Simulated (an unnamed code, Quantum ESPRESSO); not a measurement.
# Zr2CO2 MXene, 1 layer against a metal electrode, part 3 of 5

Aim: potential against charge for Zr2CO2 MXene, 1 layer facing a metal electrode, and the capacitance that follows.

Quantum ESPRESSO 7.5; plane-wave DFT, PBE, GBRV ultrasoft pseudopotentials; geometry by the unnamed code with PAW datasets.

So far. Step 3 (Self-consistent run: charge -0.0281 e): Gauss's law asks for a slope of 180.95 q/A = -0.537 eV/Å in the gap; the run gives -0.538. Step 4 (Ground state: charge -0.0141 e): The electrode's potential over the Fermi level goes from 1.949 to 3.211 eV, the far face's from 4.454 to 4.471 eV.

## (5) SCF with pw.x

Contents of q2.in:

```
&control
  prefix = 'q2'
  outdir = './out'
  pseudo_dir = './pseudo'
  calculation = 'scf'
  tprnfor = .true.
/
&system
  ibrav = 0
  nat = 5
  ntyp = 3
  ecutwfc = 40
  ecutrho = 200
  occupations = 'smearing'
  smearing = 'fd'
  degauss = 0.004
  assume_isolated = 'esm'
  esm_bc = 'bc3'
  tot_charge = 0.0
/
&electrons
  conv_thr = 1e-08
  mixing_beta = 0.4
  electron_maxstep = 120
  mixing_mode = 'local-TF'
  startingpot = 'file'
/
ATOMIC_SPECIES
  O   15.9990  o_pbe_v1.2.uspp.F.UPF
  Zr  91.2240  zr_pbe_v1.uspp.F.UPF
  C   12.0110  c_pbe_v1.2.uspp.F.UPF
CELL_PARAMETERS angstrom
  3.30647188254112 0.00000000000000 0.00000000000000
  -1.65323594127056 2.86348864717957 0.00000000000000
  0.00000000000000 0.00000000000000 20.95294679560000
ATOMIC_POSITIONS crystal
  O   0.333333333333 0.666666666667 0.032587951748
  Zr  0.666666666667 0.333333333333 0.076450366550
  C   -0.000000000000 -0.000000000000 0.143177828774
  Zr  0.333333333333 0.666666666667 0.209905515125
  O   0.666666666667 0.333333333333 0.253767951244
K_POINTS automatic
  24 24 1 0 0 0
```

On the command line:

```sh
$ cp -r out/q1.save out/q2.save
$ OMP_NUM_THREADS=1 mpirun -n 4 pw.x -nk 4 -in q2.in > q2.out
```

The program printed:

```text
[banner, memory and clock lines left out]
Program PWSCF v.7.5 starts
[...]
Message from routine setup:
[...]
number of electrons       =        40.00
     number of Kohn-Sham states=           24
     kinetic-energy cutoff     =      40.0000  Ry
     charge density cutoff     =     200.0000  Ry
[...]
number of k points=    61  Fermi-Dirac smearing, width (Ry)=  0.0040
[...]
Dense  grid:    63857 G-vectors     FFT dimensions: (  30,  30, 180)
[...]
The initial density is read from file :
[...]
negative rho (up, down):  1.271E-01 0.000E+00
     Starting wfcs are   38 randomized atomic wfcs
[...]
negative rho (up, down):  1.271E-01 0.000E+00
[...]
estimated scf accuracy    <       0.01171122 Ry
[...]
negative rho (up, down):  1.274E-01 0.000E+00
[...]
estimated scf accuracy    <       0.00850389 Ry
[...]
negative rho (up, down):  1.272E-01 0.000E+00
[...]
estimated scf accuracy    <       0.00092267 Ry
[...]
negative rho (up, down):  1.271E-01 0.000E+00
[...]
estimated scf accuracy    <       0.00083228 Ry
[...]
negative rho (up, down):  1.269E-01 0.000E+00
[...]
estimated scf accuracy    <       0.00010431 Ry
[...]
negative rho (up, down):  1.269E-01 0.000E+00
[...]
estimated scf accuracy    <       0.00133250 Ry
[...]
negative rho (up, down):  1.269E-01 0.000E+00
[...]
estimated scf accuracy    <       0.00090849 Ry
[...]
negative rho (up, down):  1.269E-01 0.000E+00
[...]
estimated scf accuracy    <       0.00002930 Ry
[...]
negative rho (up, down):  1.269E-01 0.000E+00
[...]
estimated scf accuracy    <       0.00001264 Ry
[...]
negative rho (up, down):  1.269E-01 0.000E+00
[...]
estimated scf accuracy    <       0.00005152 Ry
[...]
negative rho (up, down):  1.270E-01 0.000E+00
[...]
estimated scf accuracy    <       0.00006615 Ry
[...]
negative rho (up, down):  1.270E-01 0.000E+00
[...]
estimated scf accuracy    <       0.00004901 Ry
[...]
negative rho (up, down):  1.271E-01 0.000E+00
[...]
estimated scf accuracy    <       0.00002374 Ry
[...]
negative rho (up, down):  1.271E-01 0.000E+00
[...]
estimated scf accuracy    <       0.00000613 Ry
[...]
negative rho (up, down):  1.270E-01 0.000E+00
[...]
estimated scf accuracy    <       0.00001128 Ry
[...]
negative rho (up, down):  1.271E-01 0.000E+00
[...]
estimated scf accuracy    <       0.00000492 Ry
[...]
negative rho (up, down):  1.271E-01 0.000E+00
[...]
estimated scf accuracy    <       0.00002248 Ry
[...]
negative rho (up, down):  1.271E-01 0.000E+00
[...]
estimated scf accuracy    <       0.00000549 Ry
[...]
negative rho (up, down):  1.271E-01 0.000E+00
[...]
estimated scf accuracy    <       0.00000253 Ry
[...]
negative rho (up, down):  1.271E-01 0.000E+00
[...]
estimated scf accuracy    <       0.00000156 Ry
[...]
negative rho (up, down):  1.271E-01 0.000E+00
[...]
estimated scf accuracy    <       0.00000235 Ry
[...]
negative rho (up, down):  1.272E-01 0.000E+00
[...]
estimated scf accuracy    <       0.00000009 Ry
[...]
negative rho (up, down):  1.272E-01 0.000E+00
[...]
estimated scf accuracy    <       0.00000023 Ry
[...]
negative rho (up, down):  1.272E-01 0.000E+00
[...]
estimated scf accuracy    <       0.00000012 Ry
[...]
negative rho (up, down):  1.272E-01 0.000E+00
[...]
estimated scf accuracy    <       0.00000002 Ry
[...]
negative rho (up, down):  1.272E-01 0.000E+00
[...]
estimated scf accuracy    <       0.00000003 Ry
[...]
negative rho (up, down):  1.272E-01 0.000E+00
[...]
the Fermi energy is    -4.8969 ev
!    total energy              =    -274.92299711 Ry
     estimated scf accuracy    <          3.2E-09 Ry
     smearing contrib. (-TS)   =      -0.00000036 Ry
     internal energy E=F+TS    =    -274.92299675 Ry
[...]
one-electron contribution =  -14608.16630443 Ry
     hartree contribution      =    7299.48341756 Ry
     xc contribution           =     -53.89011967 Ry
     ewald contribution        =    7087.65000979 Ry
     convergence has been achieved in  27 iterations
     negative rho (up, down):  1.272E-01 0.000E+00
[...]
Total force =     0.001008     Total SCF correction =     0.000191
[...]
```

Numbers from this step:

- Fermi energy: -4.897 eV
- vacuum line at the lower end of the cell, over the Fermi level: 4.898 eV
- slope of the potential above: -7.79e-6 eV/Å
- vacuum line at the upper end of the cell, over the Fermi level: 4.897 eV

The run needed 27 iterations to bring the estimated error under 1e-08 Ry.

The electrode's potential over the Fermi level goes from 3.211 to 4.897 eV, the far face's from 4.471 to 4.898 eV. The neutral sheet has a gap, in which the smearing places the Fermi level.

## (6) SCF with pw.x: charge 0.0141 e

q3.in, as its differences from the input of step 5:

```diff
@@ -1,3 +1,3 @@
 &control
-  prefix = 'q2'
+  prefix = 'q3'
   outdir = './out'
@@ -18,3 +18,3 @@
   esm_bc = 'bc3'
-  tot_charge = 0.0
+  tot_charge = 0.0141
 /
```

On the command line:

```sh
$ cp -r out/q2.save out/q3.save
$ OMP_NUM_THREADS=1 mpirun -n 4 pw.x -nk 4 -in q3.in > q3.out
```

The program printed:

```text
[banner, memory and clock lines left out]
Program PWSCF v.7.5 starts
[...]
Message from routine setup:
[...]
number of electrons       =        39.99
     number of Kohn-Sham states=           24
     kinetic-energy cutoff     =      40.0000  Ry
     charge density cutoff     =     200.0000  Ry
[...]
number of k points=    61  Fermi-Dirac smearing, width (Ry)=  0.0040
[...]
Dense  grid:    63857 G-vectors     FFT dimensions: (  30,  30, 180)
[...]
The initial density is read from file :
[...]
negative rho (up, down):  1.271E-01 0.000E+00
     Starting wfcs are   38 randomized atomic wfcs
[...]
negative rho (up, down):  1.271E-01 0.000E+00
[...]
estimated scf accuracy    <       0.01154148 Ry
[...]
negative rho (up, down):  1.275E-01 0.000E+00
[...]
estimated scf accuracy    <       0.00832461 Ry
[...]
negative rho (up, down):  1.273E-01 0.000E+00
[...]
estimated scf accuracy    <       0.00101073 Ry
[...]
negative rho (up, down):  1.271E-01 0.000E+00
[...]
estimated scf accuracy    <       0.00128282 Ry
[...]
negative rho (up, down):  1.269E-01 0.000E+00
[...]
estimated scf accuracy    <       0.00011489 Ry
[...]
negative rho (up, down):  1.269E-01 0.000E+00
[...]
estimated scf accuracy    <       0.00179456 Ry
[...]
negative rho (up, down):  1.269E-01 0.000E+00
[...]
estimated scf accuracy    <       0.00089469 Ry
[...]
negative rho (up, down):  1.269E-01 0.000E+00
[...]
estimated scf accuracy    <       0.00003937 Ry
[...]
negative rho (up, down):  1.269E-01 0.000E+00
[...]
estimated scf accuracy    <       0.00001267 Ry
[...]
negative rho (up, down):  1.269E-01 0.000E+00
[...]
estimated scf accuracy    <       0.00008408 Ry
[...]
negative rho (up, down):  1.270E-01 0.000E+00
[...]
estimated scf accuracy    <       0.00006287 Ry
[...]
negative rho (up, down):  1.271E-01 0.000E+00
[...]
estimated scf accuracy    <       0.00003533 Ry
[...]
negative rho (up, down):  1.270E-01 0.000E+00
[...]
estimated scf accuracy    <       0.00001570 Ry
[...]
negative rho (up, down):  1.270E-01 0.000E+00
[...]
estimated scf accuracy    <       0.00000497 Ry
[...]
negative rho (up, down):  1.270E-01 0.000E+00
[...]
estimated scf accuracy    <       0.00000830 Ry
[...]
negative rho (up, down):  1.270E-01 0.000E+00
[...]
estimated scf accuracy    <       0.00000837 Ry
[...]
negative rho (up, down):  1.270E-01 0.000E+00
[...]
estimated scf accuracy    <       0.00000339 Ry
[...]
negative rho (up, down):  1.270E-01 0.000E+00
[...]
estimated scf accuracy    <       0.00000103 Ry
[...]
negative rho (up, down):  1.271E-01 0.000E+00
[...]
estimated scf accuracy    <       0.00000085 Ry
[...]
negative rho (up, down):  1.271E-01 0.000E+00
[...]
estimated scf accuracy    <       0.00000029 Ry
[...]
negative rho (up, down):  1.271E-01 0.000E+00
[...]
estimated scf accuracy    <       0.00000020 Ry
[...]
negative rho (up, down):  1.271E-01 0.000E+00
[...]
estimated scf accuracy    <       0.00000010 Ry
[...]
negative rho (up, down):  1.272E-01 0.000E+00
[...]
estimated scf accuracy    <       0.00000004 Ry
[...]
negative rho (up, down):  1.272E-01 0.000E+00
[...]
estimated scf accuracy    <       0.00000005 Ry
[...]
negative rho (up, down):  1.272E-01 0.000E+00
[...]
estimated scf accuracy    <       0.00000003 Ry
[...]
negative rho (up, down):  1.272E-01 0.000E+00
[...]
estimated scf accuracy    <       0.00000002 Ry
[...]
negative rho (up, down):  1.272E-01 0.000E+00
[...]
estimated scf accuracy    <       0.00000002 Ry
[...]
negative rho (up, down):  1.272E-01 0.000E+00
[...]
the Fermi energy is    -6.6339 ev
!    total energy              =    -274.91684512 Ry
     estimated scf accuracy    <          1.0E-09 Ry
     smearing contrib. (-TS)   =      -0.00011739 Ry
     internal energy E=F+TS    =    -274.91672773 Ry
[...]
one-electron contribution =  -14604.49228151 Ry
     hartree contribution      =    7295.80573439 Ry
     xc contribution           =     -53.88019040 Ry
     ewald contribution        =    7087.65000979 Ry
     convergence has been achieved in  28 iterations
     negative rho (up, down):  1.272E-01 0.000E+00
[...]
Total force =     0.007650     Total SCF correction =     0.000036
[...]
```

Numbers from this step:

```
Fermi energy                                                   : -6.634 eV
vacuum line at the lower end of the cell, over the Fermi level : 5.367 eV
slope of the potential above                                   : 0.2698 eV/Å
vacuum line at the upper end of the cell, over the Fermi level : 6.634 eV
```

The electrode's potential over the Fermi level goes from 4.897 to 6.634 eV, the far face's from 4.898 to 5.367 eV. The neutral sheet has a gap, in which the smearing places the Fermi level.

## (7) Self-consistent run: charge 0.0281 e

q4.in, as its differences from the input of step 6:

```diff
@@ -1,3 +1,3 @@
 &control
-  prefix = 'q3'
+  prefix = 'q4'
   outdir = './out'
@@ -18,3 +18,3 @@
   esm_bc = 'bc3'
-  tot_charge = 0.0141
+  tot_charge = 0.0281
 /
```

On the command line:

```sh
$ cp -r out/q3.save out/q4.save
$ OMP_NUM_THREADS=1 mpirun -n 4 pw.x -nk 4 -in q4.in > q4.out
```

The program printed:

```text
[banner, memory and clock lines left out]
Program PWSCF v.7.5 starts
[...]
Message from routine setup:
[...]
number of electrons       =        39.97
     number of Kohn-Sham states=           24
     kinetic-energy cutoff     =      40.0000  Ry
     charge density cutoff     =     200.0000  Ry
[...]
number of k points=    61  Fermi-Dirac smearing, width (Ry)=  0.0040
[...]
Dense  grid:    63857 G-vectors     FFT dimensions: (  30,  30, 180)
[...]
The initial density is read from file :
[...]
negative rho (up, down):  1.271E-01 0.000E+00
     Starting wfcs are   38 randomized atomic wfcs
[...]
negative rho (up, down):  1.271E-01 0.000E+00
[...]
estimated scf accuracy    <       0.01130032 Ry
[...]
negative rho (up, down):  1.275E-01 0.000E+00
[...]
estimated scf accuracy    <       0.00811746 Ry
[...]
negative rho (up, down):  1.273E-01 0.000E+00
[...]
estimated scf accuracy    <       0.00103104 Ry
[...]
negative rho (up, down):  1.271E-01 0.000E+00
[...]
estimated scf accuracy    <       0.00126553 Ry
[...]
negative rho (up, down):  1.269E-01 0.000E+00
[...]
estimated scf accuracy    <       0.00012030 Ry
[...]
negative rho (up, down):  1.270E-01 0.000E+00
[...]
estimated scf accuracy    <       0.00180682 Ry
[...]
negative rho (up, down):  1.269E-01 0.000E+00
[...]
estimated scf accuracy    <       0.00085699 Ry
[...]
negative rho (up, down):  1.269E-01 0.000E+00
[...]
estimated scf accuracy    <       0.00006099 Ry
[...]
negative rho (up, down):  1.269E-01 0.000E+00
[...]
estimated scf accuracy    <       0.00002106 Ry
[...]
negative rho (up, down):  1.270E-01 0.000E+00
[...]
estimated scf accuracy    <       0.00008750 Ry
[...]
negative rho (up, down):  1.270E-01 0.000E+00
[...]
estimated scf accuracy    <       0.00008255 Ry
[...]
negative rho (up, down):  1.271E-01 0.000E+00
[...]
estimated scf accuracy    <       0.00003396 Ry
[...]
negative rho (up, down):  1.271E-01 0.000E+00
[...]
estimated scf accuracy    <       0.00000976 Ry
[...]
negative rho (up, down):  1.271E-01 0.000E+00
[...]
estimated scf accuracy    <       0.00000696 Ry
[...]
negative rho (up, down):  1.271E-01 0.000E+00
[...]
estimated scf accuracy    <       0.00000300 Ry
[...]
negative rho (up, down):  1.271E-01 0.000E+00
[...]
estimated scf accuracy    <       0.00001301 Ry
[...]
negative rho (up, down):  1.271E-01 0.000E+00
[...]
estimated scf accuracy    <       0.00004483 Ry
[...]
negative rho (up, down):  1.270E-01 0.000E+00
[...]
estimated scf accuracy    <       0.00000763 Ry
[...]
negative rho (up, down):  1.270E-01 0.000E+00
[...]
estimated scf accuracy    <       0.00000503 Ry
[...]
negative rho (up, down):  1.271E-01 0.000E+00
[...]
estimated scf accuracy    <       0.00000364 Ry
[...]
negative rho (up, down):  1.271E-01 0.000E+00
[...]
estimated scf accuracy    <       0.00000968 Ry
[...]
negative rho (up, down):  1.271E-01 0.000E+00
[...]
estimated scf accuracy    <       0.00000033 Ry
[...]
negative rho (up, down):  1.271E-01 0.000E+00
[...]
estimated scf accuracy    <       0.00000033 Ry
[...]
negative rho (up, down):  1.272E-01 0.000E+00
[...]
estimated scf accuracy    <       0.00000021 Ry
[...]
negative rho (up, down):  1.272E-01 0.000E+00
[...]
estimated scf accuracy    <       0.00000161 Ry
[...]
negative rho (up, down):  1.272E-01 0.000E+00
[...]
estimated scf accuracy    <       0.00000134 Ry
[...]
negative rho (up, down):  1.272E-01 0.000E+00
[...]
estimated scf accuracy    <       0.00000037 Ry
[...]
negative rho (up, down):  1.272E-01 0.000E+00
[...]
estimated scf accuracy    <       0.00000029 Ry
[...]
negative rho (up, down):  1.272E-01 0.000E+00
[...]
estimated scf accuracy    <       0.00000006 Ry
[...]
negative rho (up, down):  1.272E-01 0.000E+00
[...]
the Fermi energy is    -7.9621 ev
!    total energy              =    -274.90933095 Ry
     estimated scf accuracy    <          3.7E-09 Ry
     smearing contrib. (-TS)   =      -0.00016801 Ry
     internal energy E=F+TS    =    -274.90916294 Ry
[...]
one-electron contribution =  -14600.82903894 Ry
     hartree contribution      =    7292.14012751 Ry
     xc contribution           =     -53.87026130 Ry
     ewald contribution        =    7087.65000979 Ry
     convergence has been achieved in  30 iterations
     negative rho (up, down):  1.272E-01 0.000E+00
[...]
Total force =     0.015952     Total SCF correction =     0.000215
[...]
```

Numbers from this step:

| Property | Result |
| --- | --- |
| Fermi energy | -7.962 eV |
| vacuum line at the lower end of the cell, over the Fermi level | 5.433 eV |
| slope of the potential above | 0.5377 eV/Å |
| vacuum line at the upper end of the cell, over the Fermi level | 7.963 eV |

The electrode's potential over the Fermi level goes from 6.634 to 7.963 eV, the far face's from 5.367 to 5.433 eV.

(Continued in part 4 of 5.)

[Logs are printed without paths, hosts, clocks, repeated set-up lines and the standing remarks that a program may print on its own settings, such as how far it seeks lower states.]

[Hosts, paths, dates, database ids (printed as entryN), source tags and the programs' standing remarks are cut or masked in the printed files.]

[Maps of the electrostatic potential energy from the unnamed code leave out the sawtooth potential of an applied field or a dipole correction, so their vacuum need not be flat; planar profiles and work functions include it.]
